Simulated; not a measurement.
# Settings and their price: Ge, the end x = 1 of the diamond Si-Ge line (64 atoms)

The cell holds 64 atoms: 64 Ge. Cell: a = 11.520 Å, b = 11.520 Å, c = 11.520 Å, α = 90.0°, β = 90.0°, γ = 90.0°. It derives from Ge. Diamond Si-Ge: 64 atoms, 64 of 64 Si sites given to Ge at random, cell and internal coordinates interpolated linearly between the end members (Vegard's rule); not relaxed, displaced by a Gaussian of 0.02 Å. Lattice constants are starting values near those of PBE.

Geometry: as built.

Reference run: Kohn-Sham DFT, PBE, PAW (set soft_2), plane waves, cutoff 420 eV, Γ point, fermi-dirac smearing of 0.05 eV.

```
r.m.s. force component : 0.2308 eV/Å
pressure               : 2.273 GPa
SCF cycles             : 9
time                   : 17 s on 4 threads of Intel Xeon 6975P-C (Granite Rapids), shared host
```

**Question.** The same geometry is run again with each of these changes. How far do the results move, and how long does each run take?
- functional HSE06
- functional r2SCAN (500 eV)
- functional LDA
- functional PBEsol
- scf.eigensolver.kind = "davidson"

Differences are against the plane-wave reference (Kohn-Sham DFT, PBE, PAW (set soft_2), plane waves), whose r.m.s. force component is 0.231 eV/Å. Energies are set beside the reference only for runs with its functional, potentials and electron count. Times are for 4 threads of Intel Xeon 6975P-C (Granite Rapids), shared host. The reference's time includes grids, which some other runs skip.

| run | Δ force, r.m.s. (meV/Å) | share of r.m.s. force (%) | Δ energy (meV/atom) | Δ pressure (GPa) | cycles | time | host memory (GiB) |
| --- | --- | --- | --- | --- | --- | --- | --- |
| reference | - | - | - | - | 9 | 17 s | 2.3 |
| functional HSE06 | 59.9 | 26.0 | - | -4.78 | 35 | 6.9 min | 6.1 |
| functional r2SCAN (500 eV) | 21.5 | 9.29 | - | -3.43 | 8 | 49 s | 4.8 |
| functional LDA | 30.6 | 13.3 | - | -4.14 | 9 | 16 s | 2.2 |
| functional PBEsol | 15.8 | 6.84 | - | -2.51 | 9 | 18 s | 2.3 |
| scf.eigensolver.kind = "davidson" | 0.004 | 0.0019 | 0 | 0 | 10 | 30 s | 2.7 |

Among the changes of functional, dispersion, potentials or spin set against this reference, functional HSE06 moves the forces most, by 60 meV/Å r.m.s. (26 %). The setting scf.eigensolver.kind = "davidson" changes forces by 0.004 meV/Å r.m.s. 

[Logs are printed without paths, hosts, clocks, repeated set-up lines and the standing remarks that a program may print on its own settings, such as how far it seeks lower states.]

[Hosts, paths, dates, database ids (printed as entryN), source tags and the programs' standing remarks are cut or masked in the printed files.]
